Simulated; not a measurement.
# Scatterers in a linear Bi chain, part 4 of 6

Which defect blocks the current most, and in which spin?

DFT PBE, plane waves, PAW; relaxation of a chain's period (the session's first sound run).

So far, conductance of the junction (G₀): step 5 (transmission between the leads, 13 atoms, spin collinear …) 0.00325. Also absolute moment (μB): step 5 1.33.

## (7) Relaxation of the scattering region, 12 atoms

This step: DFT PBE, plane waves, PAW; relaxation of a junction in a chain, ends held.

System of this step: linear Bi chain, two Bi replaced by Ir, 2 periods apart. The cell holds 12 atoms: 10 Bi and 2 Ir. Its edges and angles: a = 7.500 Å, b = 7.500 Å, c = 34.009 Å, α = 90.0°, β = 90.0°, γ = 90.0°. Regions: held atoms, 8 atoms (8 Bi); free atoms, 4 atoms (2 Bi and 2 Ir). Vacuum lies along a and b. The structure's axis is c.

4 atoms at the defect are free to relax, while 8 stay where the perfect chain has them, so that the ends still repeat as a lead.

input.yaml reads:

```yaml
crystal:
  lattice:
    - [7.5, 0.0, 0.0]
    - [0.0, 7.5, 0.0]
    - [0.0, 0.0, 34.0088875108]
  atoms:
    - { symbol: Bi, position: [0.5, 0.5, 0.0] }
    - { symbol: Bi, position: [0.5, 0.5, 0.083950819] }
    - { symbol: Bi, position: [0.5, 0.5, 0.167901638] }
    - { symbol: Bi, position: [0.5, 0.5, 0.251852457] }
    - { symbol: Bi, position: [0.5, 0.5, 0.335803276] }
    - { symbol: Ir, position: [0.5, 0.5, 0.417901638], spin: 1.0 }
    - { symbol: Bi, position: [0.5, 0.5, 0.5] }
    - { symbol: Ir, position: [0.5, 0.5, 0.582098362], spin: -1.0 }
    - { symbol: Bi, position: [0.5, 0.5, 0.664196724] }
    - { symbol: Bi, position: [0.5, 0.5, 0.748147543] }
    - { symbol: Bi, position: [0.5, 0.5, 0.832098362] }
    - { symbol: Bi, position: [0.5, 0.5, 0.916049181] }
magnetization:
  spin_polarized: true
kpoints:
  mp_grid: { grid: [1, 1, 2] }
scf:
  occupations: { method: fermi_dirac, width: 0.05 }
hamiltonian:
  xc: pbe
relax:
  constraints: [{ sites: [0, 1, 2, 3, 8, 9, 10, 11] }]
  f_tol: 0.03
  max_steps: 40
```

On the command line:

```sh
dft run input.yaml --threads 4 --pin off --max-ram 8192MiB --backend cpu --events-out ev --progress --plain --runs-dir out
```

Numbers of over 12 decimals in the logs are rounded to 6 here.

Output:

```text
[...]
Crystal: 12 atoms, lattice volume = 1913.000 Å³
Basis set: ecut = 420 eV, 37441 PW (Γ), exchange–correlation on 108×108×480 points (8 copies of the dense FFT grid, shifted against one another)
Bands: 112, of which v1, the nominal top of the filled ones, is band 92 counted from 1 (91 counted from 0)
Symmetry: 8 space group operations
[...]
k-points: 2
[...]
Starting moments: Σ|m| = 2 μB on 2 of 12 sites
Starting magnetic order: antiferromagnet; an inversion exchanges its spin sublattices: spin-degenerate at every k-point
[...]
SCF iter   1: F=—  HF=-147814.305023 eV  |F-HF|=—  |Δ(HF+E_count)|=         —  Δρ=6.96e-3 (↑6.96e-3 ↓6.96e-3)  dr2=1.81e1  dr2_m=4.68e-2  M=0.000 μB ∫|m|=1.812 μB  β_m=0.30  ethr=3.10e-3  ⟨swp⟩=7.0  Hψ=1701  notcnv=0  defer=6
[...]
SCF iter  17: F=-147815.570491 eV  HF=-147815.570491 eV  |F-HF|=1.02e-7  |Δ(HF+E_count)|=   1.92e-7  Δρ=1.16e-6 (↑1.16e-6 ↓1.14e-6)  dr2=1.32e-7  dr2_m=1.07e-8  M=0.000 μB ∫|m|=4.998 μB  ethr=3.89e-10  ⟨swp⟩=1.2  Hψ=1306  notcnv=0
SCF 1 converged in 17 iterations: F = -147815.570491 eV  dr2 = 1.32e-7
[...]
relax step   1: F+E_penalty+E_count = -147815.57049059 eV  Δ(F+E_penalty+E_count) = +0.000e0 eV  max|allowed force component| = 1.149e0 eV/Å  Δτ_max = 0.0000 Å  (17 SCF iters, dr2 threshold 2.25e-5 eV, accepted)
[...]
SCF iter  16: F=-147815.814774 eV  HF=-147815.814794 eV  |F-HF|=2.00e-5  |Δ(HF+E_count)|=   4.14e-6  Δρ=1.85e-5 (↑7.26e-6 ↓1.85e-5)  dr2=2.49e-5  dr2_m=1.74e-6  M=-0.147 μB ∫|m|=5.782 μB  ethr=4.48e-8  ⟨swp⟩=4.0  Hψ=1014  notcnv=0
SCF 2 converged in 16 iterations: F = -147815.814774 eV  dr2 = 2.49e-5
[...]
relax step   2: F+E_penalty+E_count = -147815.81477436 eV  Δ(F+E_penalty+E_count) = -2.443e-1 eV  max|allowed force component| = 6.218e-1 eV/Å  Δτ_max = 0.1949 Å  (16 SCF iters, dr2 threshold 8.25e-5 eV, accepted)
SCF iter   1: F=—  HF=-147815.901667 eV  |F-HF|=—  |Δ(HF+E_count)|=         —  Δρ=2.44e-3 (↑1.65e-3 ↓2.44e-3)  dr2=1.73e-1  dr2_m=3.22e-2  M=-0.166 μB ∫|m|=5.958 μB  β_m=0.30  ethr=1.18e-3  ⟨swp⟩=5.5  Hψ=1300  notcnv=0  defer=14
[...]
SCF iter  15: F=-147815.933821 eV  HF=-147815.933823 eV  |F-HF|=1.97e-6  |Δ(HF+E_count)|=   1.34e-6  Δρ=7.73e-6 (↑5.38e-6 ↓7.73e-6)  dr2=3.90e-6  dr2_m=5.58e-7  M=-0.112 μB ∫|m|=6.305 μB  ethr=1.31e-8  ⟨swp⟩=2.8  Hψ=1036  notcnv=0
SCF 3 converged in 15 iterations: F = -147815.933821 eV  dr2 = 3.90e-6
relax step   3: F+E_penalty+E_count = -147815.93382090 eV  Δ(F+E_penalty+E_count) = -1.190e-1 eV  max|allowed force component| = 4.750e-1 eV/Å  Δτ_max = 0.1995 Å  (15 SCF iters, dr2 threshold 2.42e-5 eV, accepted)
[...]
relax step   4: F+E_penalty+E_count = -147816.01032468 eV  Δ(F+E_penalty+E_count) = -7.650e-2 eV  max|allowed force component| = 4.144e-1 eV/Å  Δτ_max = 0.1943 Å  (15 SCF iters, dr2 threshold 6.61e-5 eV, accepted)
[...]
relax step   5: F+E_penalty+E_count = -147816.06355572 eV  Δ(F+E_penalty+E_count) = -5.323e-2 eV  max|allowed force component| = 3.155e-1 eV/Å  Δτ_max = 0.1954 Å  (8 SCF iters, dr2 threshold 1.00e-4 eV, accepted)
[...]
relax step   6: F+E_penalty+E_count = -147816.05470217 eV  Δ(F+E_penalty+E_count) = +8.854e-3 eV  max|allowed force component| = 3.409e-1 eV/Å  Δτ_max = 0.1524 Å  (13 SCF iters, dr2 threshold 5.77e-5 eV, rejected (line search))
[...]
relax step   7: F+E_penalty+E_count = -147816.07068053 eV  Δ(F+E_penalty+E_count) = -7.125e-3 eV  max|allowed force component| = 6.507e-2 eV/Å  Δτ_max = 0.0508 Å  (11 SCF iters, accepted)
SCF iter   1: F=—  HF=-147816.071837 eV  |F-HF|=—  |Δ(HF+E_count)|=         —  Δρ=1.05e-4 (↑9.87e-5 ↓1.05e-4)  dr2=6.83e-4  dr2_m=6.02e-5  M=-0.114 μB ∫|m|=6.160 μB  β_m=0.65  ethr=2.20e-6  ⟨swp⟩=3.0  Hψ=996  notcnv=0  defer=28
[...]
SCF iter   8: F=-147816.071027 eV  HF=-147816.071027 eV  |F-HF|=2.51e-8  |Δ(HF+E_count)|=   4.64e-8  Δρ=6.37e-7 (↑6.37e-7 ↓4.06e-7)  dr2=3.19e-8  dr2_m=2.44e-9  M=-0.121 μB ∫|m|=6.145 μB  ethr=2.92e-11  ⟨swp⟩=3.0  Hψ=1579  notcnv=0
SCF 8 converged in 8 iterations: F = -147816.071027 eV  dr2 = 3.19e-8
relax step   8: F+E_penalty+E_count = -147816.07102724 eV  Δ(F+E_penalty+E_count) = -3.467e-4 eV  max|allowed force component| = 1.990e-2 eV/Å  Δτ_max = 0.0142 Å  (8 SCF iters, accepted)
SCF converged after 8 iterations
Magnetization: -0.1205 μB (91.9397 up, 92.0603 down)
Absolute magnetization: 6.1935 μB (∫|ρ↑−ρ↓|, with the PAW one-centre terms)
[...]
Per-site moments (μB) at R_I (Å): [(0.00268594, 1.177718), (0.106957, 1.177718), (-0.110015, 1.177718), (0.252359, 1.177718), (-0.246562, 1.060020), (0.967581, 1.060020), (-0.046999, 1.054220), (-0.920002, 1.054220), (0.126844, 1.080319), (-0.106090, 1.177718), (0.108900, 1.177718), (-0.024740, 1.177718)]
Free energy (F): -147816.071027 eV
[...]
Internal energy: -147815.956877 eV  (E = F + TS)
E sigma→0 (E₀):  -147816.013952 eV
Entropy (-TS):   -0.114150 eV (-9.512 meV/atom)
Fermi energy:    -1.642750 eV
[...]
--- Forces (eV/Å), atoms counted from 1 ---
  atom   1  Bi     0.00000000     0.00000000    -0.26330618
  atom   2  Bi     0.00000000     0.00000000     0.03187840
  atom   3  Bi     0.00000000     0.00000000     0.77551662
  atom   4  Bi     0.00000000     0.00000000    -0.13196554
  atom   5  Bi     0.00000000     0.00000000    -0.00879447
  atom   6  Ir     0.00000000     0.00000000     0.01990301
  atom   7  Bi    -0.00000000     0.00000000    -0.01201736
  atom   8  Ir    -0.00000000     0.00000000     0.01231950
  atom   9  Bi    -0.00000000     0.00000000    -0.15845236
  atom  10  Bi    -0.00000000     0.00000000    -0.71700011
  atom  11  Bi    -0.00000000     0.00000000     0.41834281
  atom  12  Bi     0.00000000     0.00000000     0.03346977
  max |Σ_I F_I| component: 1.06e-4 eV/Å
--- Relaxed structure (8 steps of the walk, 7 accepted, 0 SCFs on fresh bases) ---
  F+E_penalty+E_count = -147816.07102724 eV   max|allowed force component| = 1.990e-2 eV/Å
  atoms:
    - { symbol: Bi, position: [0.5, 0.5, 0.0] }
    - { symbol: Bi, position: [0.5, 0.5, 0.083950819] }
    - { symbol: Bi, position: [0.5, 0.5, 0.167901638] }
    - { symbol: Bi, position: [0.5, 0.5, 0.251852457] }
    - { symbol: Bi, position: [0.5, 0.5, 0.360122] }
    - { symbol: Ir, position: [0.5, 0.5, 0.435683] }
    - { symbol: Bi, position: [0.5, 0.5, 0.512041] }
    - { symbol: Ir, position: [0.5, 0.5, 0.587189] }
    - { symbol: Bi, position: [0.5, 0.5, 0.664196724] }
    - { symbol: Bi, position: [0.5, 0.5, 0.748148] }
    - { symbol: Bi, position: [0.5, 0.5, 0.832098] }
    - { symbol: Bi, position: [0.5, 0.5, 0.916049] }
```

Elapsed: 3.1 min, on 4 threads of Arm Neoverse V1, shared host; peak memory 3.8 GiB; 12 min of CPU time.

The steps of the relaxation:

```
step  energy less that of the first step (eV)  largest force component (eV/Å)
   1                                   0.0000                          1.1488
   2                                  -0.2443                          0.6218
   3                                  -0.3633                          0.4750
   4                                  -0.4398                          0.4144
   5                                  -0.4931                          0.3155
   6                                  -0.4842                          0.3409
   7                                  -0.5002                          0.0651
   8                                  -0.5005                          0.0199
```

Relaxation step 6 was tried and not accepted.

The run keeps the 8 symmetry operations that it works with, so distortions that break them were not tested.

The atoms that moved most (Å):

```
atom     dx     dy     dz  length
 Bi5  0.000  0.000  0.827   0.827
 Ir6  0.000  0.000  0.605   0.605
 Bi7  0.000  0.000  0.410   0.410
 Ir8  0.000  0.000  0.173   0.173
```

Numbers from this step:

```yaml
energy_at_zero_smearing: -147816.0140 eV
total_moment: -0.1205 μB
absolute_moment: 6.194 μB
```

Site moment by atom:

```
atom  site moment (μB)
 Bi1             0.003
 Bi2             0.107
 Bi3            -0.110
 Bi4             0.252
 Bi5            -0.247
 Ir6             0.968
 Bi7            -0.047
 Ir8            -0.920
 Bi9             0.127
Bi10            -0.106
Bi11             0.109
Bi12            -0.025
```

The largest force component on a free atom ends at 0.020 eV/Å, under the limit of 0.03. The first Ir ends nearest to Bi at 2.57 Å and Bi at 2.60 Å; its sphere holds +0.97 μB. 1 atom of the wire itself, hydrogen apart, moved by over 0.45 Å, up to 0.83 Å.

## (8) Transmission, 12 atoms, spin collinear, start atoms

This step: DFT PBE, plane waves, PAW; transmission of a junction in a chain.

The transmission is computed for this geometry in the same way.

input.yaml reads:

```yaml
crystal:
  lattice:
    - [7.5, 0.0, 0.0]
    - [0.0, 7.5, 0.0]
    - [0.0, 0.0, 34.0088875108]
  atoms:
    - { symbol: Bi, position: [0.5, 0.5, 0.0] }
    - { symbol: Bi, position: [0.5, 0.5, 0.083950819] }
    - { symbol: Bi, position: [0.5, 0.5, 0.167901638] }
    - { symbol: Bi, position: [0.5, 0.5, 0.251852457] }
    - { symbol: Bi, position: [0.5, 0.5, 0.3601223121], spin: -0.25 }
    - { symbol: Ir, position: [0.5, 0.5, 0.4356833429], spin: 0.97 }
    - { symbol: Bi, position: [0.5, 0.5, 0.5120411735] }
    - { symbol: Ir, position: [0.5, 0.5, 0.5871887393], spin: -0.92 }
    - { symbol: Bi, position: [0.5, 0.5, 0.664196724] }
    - { symbol: Bi, position: [0.5, 0.5, 0.748147543] }
    - { symbol: Bi, position: [0.5, 0.5, 0.832098362] }
    - { symbol: Bi, position: [0.5, 0.5, 0.916049181] }
magnetization:
  spin_polarized: true
kpoints:
  mp_grid: { grid: [1, 1, 4] }
scf:
  occupations: { method: fermi_dirac, width: 0.05 }
hamiltonian:
  xc: pbe
output:
  transmission:
    e_range: [-2, 2]
    de: 0.035
    kmesh: [1, 1]
    reduced_basis: true
    leads: [[11, 0]]
  dos: { projected: true, e_range: [-4, 3] }
  write_potential: true
  write_density: true
  volumetric_format: npy
```

Output:

```text
[...]
Crystal: 12 atoms, lattice volume = 1913.000 Å³
Basis set: ecut = 420 eV, 37441 PW (Γ)
Bands: 112, of which v1, the nominal top of the filled ones, is band 92 counted from 1 (91 counted from 0)
Symmetry: 8 space group operations
[...]
k-points: 3 of 4 (time reversal used)
[...]
Starting moments: Σ|m| = 2.14 μB on 3 of 12 sites
[...]
SCF iter   1: F=—  HF=-147814.555492 eV  |F-HF|=—  |Δ(HF+E_count)|=         —  Δρ=8.50e-3 (↑8.23e-3 ↓8.50e-3)  dr2=3.20e1  dr2_m=1.85e-1  M=-0.253 μB ∫|m|=1.080 μB  β_m=0.30  ethr=3.10e-3  ⟨swp⟩=8.0  Hψ=2601  notcnv=0  defer=5
[...]
SCF iter  21: F=-147816.106777 eV  HF=-147816.106777 eV  |F-HF|=1.57e-9  |Δ(HF+E_count)|=  3.20e-10  Δρ=1.12e-7 (↑1.04e-7 ↓1.12e-7)  dr2=1.96e-9  dr2_m=7.06e-11  M=-0.156 μB ∫|m|=6.063 μB  ethr=3.62e-12  ⟨swp⟩=2.0  Hψ=2078  notcnv=0
SCF 1 converged in 21 iterations: F = -147816.106777 eV  dr2 = 1.96e-9
[...]
transmission: 86 of 516 steps passed
transmission: 129 of 516 steps passed
[...]
transmission: 516 of 516 steps passed
[...]
SCF converged after 21 iterations
Magnetization: -0.1556 μB (91.9222 up, 92.0778 down)
Absolute magnetization: 6.1113 μB (∫|ρ↑−ρ↓|, with the PAW one-centre terms)
[...]
Per-site moments (μB) at R_I (Å): [(0.000127691, 1.177718), (0.104531, 1.177718), (-0.108831, 1.177718), (0.245616, 1.177718), (-0.246313, 1.060020), (0.956725, 1.060020), (-0.045564, 1.054220), (-0.920525, 1.054220), (0.123740, 1.080319), (-0.104898, 1.177718), (0.104161, 1.177718), (-0.023566, 1.177718)]
Free energy (F): -147816.106777 eV
[...]
Internal energy: -147816.008542 eV  (E = F + TS)
E sigma→0 (E₀):  -147816.057660 eV
Entropy (-TS):   -0.098235 eV (-8.186 meV/atom)
Fermi energy:    -1.643716 eV
[...]
--- Band table (eV; the first three rows and the last of 6) ---
  k-point 0 ↑: bands = [... 88 lower, -2.1048, -2.0996, -1.7942, -1.7942, -1.5317, -1.1983, -1.1983, -1.0704, ... 16 higher]
  k-point 1 ↑: bands = [... 88 lower, -2.0996, -2.0980, -1.7506, -1.7506, -1.5317, -1.3073, -1.2922, -1.2922, ... 16 higher]
  k-point 2 ↑: bands = [... 88 lower, -2.0996, -2.0328, -1.7031, -1.7031, -1.5954, -1.5317, -1.3631, -1.3631, ... 16 higher]
  k-point 2 ↓: bands = [... 88 lower, -2.0965, -2.0870, -1.7611, -1.7611, -1.5390, -1.5342, -1.4344, -1.4344, ... 16 higher]
--- Transmission ---
  basis      : 497 plane waves across, 43 finite elements along
  points     : 1, standing for a mesh of 1 x 1
[...]
filled         : 0.1 meV over the level at which it is neutral
    channels       : 3.000000e0 up, 3.000000e0 down
[...]
junction   : crystal 0 to crystal 0, 1.43 to 32.58 Å
    transmission   : 6.450941e-1 up, 7.657468e-1 down
[...]
conductance    : 9.8078e13 S/m² at 300 K (9.8107e13 on every other energy)
[...]
resistance     : 7.7526e-3 Ω µm² beyond half of each lead's own
```

It took 3.1 min on 4 threads; peak memory 4 GiB; 11 min of CPU time.

This step gave:

* energy at zero smearing: -147816.0577 eV
* total moment: -0.1556 μB
* absolute moment: 6.111 μB
* transmission at the energy nearest the Fermi level, spin up: 0.6451
* transmission at the energy nearest the Fermi level, spin down: 0.7657
* step of the lead's Hamiltonian: 105.1 meV
* conductance of the junction: 0.7120 G₀

Table of transmission by energy, zero at the Fermi level:

```
energy (eV)  spin up  spin down
     -2.000    0.513      0.636
     -1.895    0.553      0.686
     -1.790    0.600      0.741
     -1.685    0.652      0.797
     -1.615    0.688      0.832
     -1.510    0.751      0.878
     -1.405    0.809      0.909
     -1.300    0.848      0.903
     -1.265    0.853      0.886
     -1.195    0.843      0.810
     -1.090    0.600      0.329
     -0.985    0.760      0.993
     -0.915     1.02      0.993
     -0.880     1.03      0.960
     -0.810     1.02      0.896
     -0.705    0.983      0.822
     -0.600    0.928      0.792
     -0.495    0.585      0.744
     -0.390    0.817       1.30
     -0.285    0.771       2.02
     -0.215    0.724       1.49
     -0.110    0.669      0.955
     -0.005    0.645      0.766
      0.100    0.678      0.708
      0.205    0.830      0.722
      0.310     1.21      0.798
      0.415     1.59      0.929
      0.450     1.60      0.980
      0.485     1.55       1.03
      0.590     1.29       1.17
      0.695     1.14       1.24
      0.730     1.12       1.24
      0.800     1.11       1.23
      0.905     1.15       1.19
      1.010     1.20       1.15
      1.115     1.22       1.12
      1.185     1.22       1.06
      1.290     1.21      0.895
      1.395     1.20      0.680
      1.500     1.09      0.513
      1.605    0.783      0.414
      1.710    0.459      0.357
      1.815    0.272      0.301
      1.885    0.197      0.212
```

Table of open channels of the lead by energy, zero at the Fermi level:

```
energy (eV)  spin up  spin down
     -2.000        1          1
     -1.790        1          1
     -1.615        1          1
     -1.405        3          3
     -1.195        3          3
     -0.985        3          3
     -0.810        3          3
     -0.600        3          3
     -0.390        3          3
     -0.215        3          3
     -0.005        3          3
      0.205        3          3
      0.415        3          3
      0.590        3          3
      0.800        3          3
      1.010        3          3
      1.185        3          3
      1.395        3          3
      1.605        3          3
      1.815        3          3
```

Projected DOS an atom over height of the atomic layer and energy from the Fermi level. Layers: Bi Bi Bi Bi Bi Ir Bi Ir Bi Bi Bi Bi (hydrogen named only where alone); broadened by a Gaussian of 0.15 eV, since few k-points sample the long cell.

Ten even steps from '_' (0.00 states/eV) to '@' (5.11 states/eV), each cell a mean:
```
..::::..::..--..::......
__..::..::..--____..::..
..__..::::....__........
::__..::--....__::....::
::::..----::::::::..::..
....__::::++..++::..::..
..::__::----::--::......
..::__::==%%--%%--..::::
......--::@@::@@::::..::
==..--==..##..##..==..::
::::==--..++..++..====::
==++++::..##__##..--++==
::::::..--@@__##--..::::
________::==..==..______
________..**--**..______
__________::..--________
________________..______
________________________
________________________
....__________________..
________________________
________________________
```
Columns: height of the atomic layer (Å) from 0 to 31.2 (not evenly spaced); rows upwards: energy from the Fermi level (eV) from -3.98 to 1.47.

Site moment by atom:

```
atom  site moment (μB)
 Bi1             0.000
 Bi2             0.105
 Bi3            -0.109
 Bi4             0.246
 Bi5            -0.246
 Ir6             0.957
 Bi7            -0.046
 Ir8            -0.921
 Bi9             0.124
Bi10            -0.105
Bi11             0.104
Bi12            -0.024
```

The conductance is 0.712 G₀, with 3 spin-up and 3 spin-down channels open in the lead. The lead's Hamiltonian steps by 105.1 meV, which the program calls too much for a lead. The largest term of the program's error estimate is 18 %.

[end of part 4 of 6]

[Logs are printed without paths, hosts, clocks, repeated set-up lines and the standing remarks that a program may print on its own settings, such as how far it seeks lower states.]

[Hosts, paths, dates, database ids (printed as entryN), source tags and the programs' standing remarks are cut or masked in the printed files.]
